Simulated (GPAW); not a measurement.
# STM contrast on 1T-CdBrI monolayer

Wanted: filled- and empty-state images of 1T-CdBrI monolayer, with its work function.

Method: GPAW, PAW setups; layer in a repeated cell with vacuum, relaxation of atoms and in-plane cell, in the first sound run; inputs show where later runs differ, in GPAW 26.7.0.

This is a report of a sequence of runs, with most program output left out.

### 1. Starting point

The cell holds 3 atoms: 1 I, 1 Cd and 1 Br. Its edges and angles: a = 4.200 Å, b = 4.200 Å, c = 18.260 Å, α = 90.0°, β = 90.0°, γ = 120.0°. Vacuum lies along c.

Coordinates:

```
I Cd Br
1.0
     4.20000    0.00000    0.00000
    -2.10000    3.63731    0.00000
     0.00000    0.00000   18.25980
I Cd Br
1 1 1
Direct
  0.66667 0.33333 0.43812
  0.00000 0.00000 0.51235
  0.33333 0.66667 0.56188
```

### 2. Relaxing the atoms

The atoms are relaxed first, since the surface dipole, and with it the work function, follows the positions of the outer layers.

The input, run.py:

```python
import json
import numpy as np
from ase import Atoms
from ase.filters import FrechetCellFilter
from ase.optimize import BFGS
from gpaw import GPAW, PW

slab = Atoms(
    ['I', 'Cd', 'Br'],
    positions=[
        [2.10000, 1.21244, 8.00000],
        [0.00000, 0.00000, 9.35546],
        [-0.00000, 2.42487, 10.25976]],
    cell=[[4.2, 0.0, 0.0], [-2.1, 3.63731, 0.0], [0.0, 0.0, 18.2598]],
    pbc=[True, True, True])

slab.calc = GPAW(mode=PW(600), xc='PBE', kpts={'size': (9, 9, 1), 'gamma': True},
                 occupations={'name': 'fermi-dirac', 'width': 0.05}, nbands='160%',
                 convergence={'density': 1e-05}, maxiter=200,
                 symmetry={'tolerance': 1e-3}, txt='slab.txt')
result = {}
# The in-plane cell is free; stress needs a cell that repeats along all three vectors
path = []
opt = BFGS(FrechetCellFilter(slab, mask=[1, 1, 0, 0, 0, 1]), maxstep=0.2)
opt.attach(lambda: path.append((slab.get_potential_energy(), slab.positions.tolist(), slab.get_forces().tolist())))
result['relaxed'] = bool(opt.run(fmax=0.02, steps=45))
result['path'] = path
result['cell'] = slab.cell.tolist()
print('in-plane lattice', slab.cell.cellpar().round(4)[[0, 1, 5]])
energy = slab.get_potential_energy()
fermi = slab.calc.get_fermi_level()
v = slab.calc.get_electrostatic_potential().mean((0, 1)) - fermi
n = slab.calc.get_pseudo_density().mean((0, 1))
L = slab.cell[2, 2]
z = np.arange(len(v)) * L / len(v)
low, high = slab.positions[:, 2].min(), slab.positions[:, 2].max()
below, above = np.interp([low - 5.8, high + 5.8], z, v)
slopes = [np.interp(x, z, np.gradient(v, z)) for x in (low - 5.8, high + 5.8)]
eps = np.array([[slab.calc.get_eigenvalues(k, s) for k in range(len(slab.calc.get_ibz_k_points()))]
                for s in range(slab.calc.get_number_of_spins())]) - fermi
top, bottom = eps[eps < 0].max(), eps[eps > 0].min()
dipole = slab.get_dipole_moment()[2]
print(f'energy {energy:.4f} eV, Fermi level {fermi:.4f} eV, dipole {dipole:.5f} e A')
print(f'potential 5.8 A off the faces, from the Fermi level: lower {below:.4f} eV, upper {above:.4f} eV')
print(f'slope of the potential there: lower {slopes[0]:.5f}, upper {slopes[1]:.5f} eV/A')
print(f'nearest levels on the mesh: {top:.4f} and {bottom:.4f} eV')
print('magnetic moment', round(slab.get_magnetic_moment(), 3))
result.update(energy=energy, fermi=fermi, dipole=dipole, below=below, above=above, slopes=slopes, edges=[top, bottom],
              z=z.tolist(), v=v.tolist(), n=n.tolist(), positions=slab.positions.tolist(),
              forces=slab.get_forces(apply_constraint=False).tolist(), moments=slab.get_magnetic_moments().tolist())
json.dump(result, open('result.json', 'w'))
```

Launch:

```sh
OMP_NUM_THREADS=1 OPENBLAS_NUM_THREADS=1 python run.py
```

Run time: 12 min. Hardware: 1 thread of AMD EPYC 7R32 (Zen 2), shared host; peak memory 0.44 GiB.

Numbers from this step:

```yaml
dipole_along_the_normal: -0.03649 e·Å
levels_nearest_the_fermi_level_on_the_mesh: -1.520, 1.034 eV from the Fermi level
```

Electrostatic potential energy of an electron (without an applied field's), less the Fermi level, planar mean against z:

z (Å), electrostatic potential energy of an electron (without an applied field's), less the Fermi level, planar mean (eV) and a bar from the least value:
```
        0        4.9 ##############################
        1        4.9 ##############################
        2        4.9 ##############################
        3        4.9 ##############################
        4        4.8 ##############################
        5        4.8 #############################
        6        4.2 ############################
        7       -4.6 #######
        8       -7.0 #
        9       -7.3 #
       10       -2.9 ###########
       11       -7.6 
       12        4.2 ############################
       13        5.0 ##############################
       14        5.0 ##############################
       15        5.0 ##############################
       16        5.0 ##############################
       17        5.0 ##############################
       18        4.9 ##############################
```

Pseudo valence density, planar mean against z:

```
z (Å)  pseudo valence density, planar mean (e/Å³)
  4.0                                      7.1e-5
  4.5                                      3.2e-4
  5.0                                     0.00143
  5.5                                     0.00641
  6.0                                      0.0282
  6.5                                       0.109
  7.0                                       0.244
  7.5                                       0.129
  8.0                                       0.286
  8.5                                       0.264
  9.0                                       0.561
  9.5                                       0.646
 10.0                                       0.317
 10.5                                       0.298
 11.0                                       0.261
 11.5                                       0.180
 12.0                                      0.0466
 12.5                                     0.00982
 13.0                                     0.00205
 13.5                                      4.3e-4
 14.0                                      9.1e-5
 14.5                                      1.9e-5
```

The relaxation lowered the energy of the cell by 1.56 eV (energies extrapolated to zero smearing; the optimiser's log prints free energies). The largest force left on a free atom is 0.0065 eV/Å.

### 3. The slab's potential

With the geometry fixed, the planar mean of the potential gives the vacuum level on each side.

This step: GPAW, PAW setups; slab in vacuum (GPAW 26.7.0).

The cell differs from the one that the last finished run ended in (c 18.260 → 19.270 Å).

The input, run.py:

```python
import json
import numpy as np
from ase import Atoms
from ase.dft.stm import STM
from gpaw import GPAW, PW

slab = Atoms(
    ['I', 'Cd', 'Br'],
    positions=[
        [2.10272, 1.21401, 8.00000],
        [0.00000, -0.00000, 9.76040],
        [-0.00000, 2.42801, 11.27019]],
    cell=[[4.20544, -0.0, 0.0], [-2.10272, 3.64202, 0.0], [0.0, 0.0, 19.2702]],
    pbc=[True, True, False])

slab.calc = GPAW(mode=PW(400), xc='PBE', kpts={'size': (9, 9, 1), 'gamma': True},
                 occupations={'name': 'fermi-dirac', 'width': 0.05}, nbands='160%',
                 convergence={'density': 1e-05}, maxiter=200,
                 poissonsolver={'dipolelayer': 'xy'},
                 symmetry={'tolerance': 1e-3}, txt='slab.txt')
result = {}
energy = slab.get_potential_energy()
fermi = slab.calc.get_fermi_level()
v = slab.calc.get_electrostatic_potential().mean((0, 1)) - fermi
n = slab.calc.get_pseudo_density().mean((0, 1))
L = slab.cell[2, 2]
z = np.arange(len(v)) * L / len(v)
low, high = slab.positions[:, 2].min(), slab.positions[:, 2].max()
below, above = np.interp([low - 5.8, high + 5.8], z, v)
slopes = [np.interp(x, z, np.gradient(v, z)) for x in (low - 5.8, high + 5.8)]
eps = np.array([[slab.calc.get_eigenvalues(k, s) for k in range(len(slab.calc.get_ibz_k_points()))]
                for s in range(slab.calc.get_number_of_spins())]) - fermi
top, bottom = eps[eps < 0].max(), eps[eps > 0].min()
dipole = slab.get_dipole_moment()[2]
print(f'energy {energy:.4f} eV, Fermi level {fermi:.4f} eV, dipole {dipole:.5f} e A')
print(f'potential 5.8 A off the faces, from the Fermi level: lower {below:.4f} eV, upper {above:.4f} eV')
print(f'slope of the potential there: lower {slopes[0]:.5f}, upper {slopes[1]:.5f} eV/A')
print(f'nearest levels on the mesh: {top:.4f} and {bottom:.4f} eV')
print('magnetic moment', round(slab.get_magnetic_moment(), 3))
result.update(energy=energy, fermi=fermi, dipole=dipole, below=below, above=above, slopes=slopes, edges=[top, bottom],
              z=z.tolist(), v=v.tolist(), n=n.tolist(), positions=slab.positions.tolist(),
              forces=slab.get_forces(apply_constraint=False).tolist(), moments=slab.get_magnetic_moments().tolist())

# Images need the states of the whole zone, up to time reversal
slab.calc = slab.calc.fixed_density(symmetry={'point_group': False}, txt='states.txt', nbands='250%',
                                    convergence={'bands': 'CBM+1.8'})
stm = STM(slab)
result['stm'] = []
for bias in [-2.0, -1.0, 1.5]:
    height = high + 4.0
    current = stm.get_averaged_current(bias, height)
    x, y, h = stm.scan(bias, current)
    i, f = divmod(height / L * stm.ldos.shape[2], 1)
    I = abs((1 - f) * stm.ldos[:, :, int(i)] + f * stm.ldos[:, :, int(i) + 1])
    print(f'bias {bias} V: mean current at 4.0 A {current:.4e}, corrugation {np.ptp(h):.4f} A')
    result['stm'].append(dict(bias=bias, current=current, h=(h - high).tolist(), I=I.tolist()))
json.dump(result, open('result.json', 'w'))
```

Run time: 62 s. Hardware: 1 thread; peak memory 0.43 GiB.

This step gave:

| Property | Result |
| --- | --- |
| dipole along the normal | -0.02658 e·Å |
| levels nearest the Fermi level on the mesh | -1.564, 0.9925 eV from the Fermi level |
| upper work function | 5.056 eV |
| lower work function | 4.742 eV |
| corrugation -2 | 0.2292 Å |
| corrugation 1.5 | 0.1412 Å |
| upper ionisation energy | 6.620 eV |

The electrostatic potential energy of an electron (without an applied field's), less the Fermi level, planar mean by z:

```
z (Å)  electrostatic potential energy of an electron (without an applied field's), less the Fermi level, planar mean (eV)
    0                                                                                                                4.90
    1                                                                                                                4.74
    2                                                                                                                4.74
    3                                                                                                                4.74
    4                                                                                                                4.74
    5                                                                                                                4.73
    6                                                                                                                4.60
    7                                                                                                                2.05
    8                                                                                                               -14.2
    9                                                                                                               -2.22
   10                                                                                                               -8.06
   11                                                                                                               -7.53
   12                                                                                                                1.37
   13                                                                                                                4.89
   14                                                                                                                5.05
   15                                                                                                                5.06
   16                                                                                                                5.06
   17                                                                                                                5.06
   18                                                                                                                5.06
   19                                                                                                                5.01
```

Table of pseudo valence density, planar mean by z:

```
z (Å)  pseudo valence density, planar mean (e/Å³)
    4                                      1.9e-5
    5                                      3.6e-4
    6                                     0.00683
    7                                       0.117
    8                                       0.140
    9                                       0.266
   10                                       0.614
   11                                       0.293
   12                                       0.170
   13                                     0.00924
   14                                      4.0e-4
   15                                      1.7e-5
```

Tip height over the top atom over a1 and a2. Sample bias -2 V, constant current at the mean current 4.0 Å over the top atom.

Values in Å, 12 rows by 16 columns, each cell a mean:
```
3.91 3.93 3.96 3.98 4.02 4.04 4.05 4.06 4.06 4.05 4.04 4.01 3.97 3.95 3.92 3.90
3.93 3.97 4.00 4.03 4.07 4.09 4.09 4.10 4.09 4.07 4.05 4.01 3.97 3.94 3.92 3.91
3.96 4.01 4.05 4.07 4.09 4.11 4.12 4.11 4.09 4.08 4.05 4.01 3.96 3.93 3.93 3.93
4.00 4.04 4.08 4.10 4.11 4.11 4.11 4.11 4.09 4.07 4.03 3.99 3.94 3.93 3.93 3.95
4.02 4.06 4.09 4.11 4.11 4.11 4.11 4.10 4.07 4.03 3.99 3.95 3.92 3.92 3.93 3.97
4.04 4.06 4.09 4.10 4.10 4.10 4.09 4.07 4.04 4.00 3.95 3.92 3.91 3.92 3.94 3.99
4.03 4.05 4.07 4.08 4.07 4.07 4.04 4.02 3.98 3.93 3.91 3.90 3.90 3.91 3.94 3.99
4.01 4.03 4.04 4.04 4.04 4.02 3.99 3.96 3.92 3.91 3.90 3.90 3.90 3.91 3.94 3.97
3.97 3.99 3.99 3.99 3.97 3.96 3.94 3.92 3.91 3.90 3.90 3.90 3.91 3.92 3.93 3.95
3.94 3.95 3.95 3.93 3.93 3.93 3.93 3.92 3.91 3.91 3.91 3.91 3.92 3.93 3.93 3.93
3.91 3.91 3.91 3.92 3.94 3.94 3.94 3.95 3.96 3.96 3.95 3.94 3.93 3.93 3.93 3.91
3.89 3.90 3.91 3.93 3.95 3.98 4.00 4.01 4.02 4.01 4.00 3.98 3.95 3.93 3.92 3.90
```
Columns: a1 from 0 to 0.95; rows upwards: a2 from 0 to 0.95.

Local density of states summed over the bias window over a1 and a2. Sample bias -2 V, constant height 4.0 Å over the top atom.

Ten even steps from '_' (1.35 × 1e-7 arbitrary) to '@' (2.71 × 1e-7 arbitrary):
```
____..::::--==++++++++++++==--::::..____
__..::::--++**************++--::::..____
..::::--++**####%%%%####**++--::::..____
..::--++**####%%@@%%####**++--::........
::--++**####%%@@@@%%####**++--::........
--==**####%%@@@@@@%%####**==--..........
--++**##%%@@@@@@@@%%##**++--::........::
==++**%%@@@@@@@@@@%%**++==::..........::
==++**%%%%%%%%%%%%**++==--::..____..::--
==++**##########**++==--::..______..::--
==++**########**++==--::..________..::--
==++**********++==--::..__________..::--
--==++++++++==--::::..____________..::::
--------------::....______________....::
::::::::::::......________________......
..::::::..........______________........
........................................
________..........::::::::::..........__
________......::::--------::::......____
______....::----==========----::....____
```
Columns: a1 from 0 to 0.95; rows upwards: a2 from 0 to 0.95.

(Part 1 of 2 ends here.)

[Logs are printed without paths, hosts, clocks, repeated set-up lines and the standing remarks that a program may print on its own settings, such as how far it seeks lower states.]

[Hosts, paths, dates, database ids (printed as entryN), source tags and the programs' standing remarks are cut or masked in the printed files.]
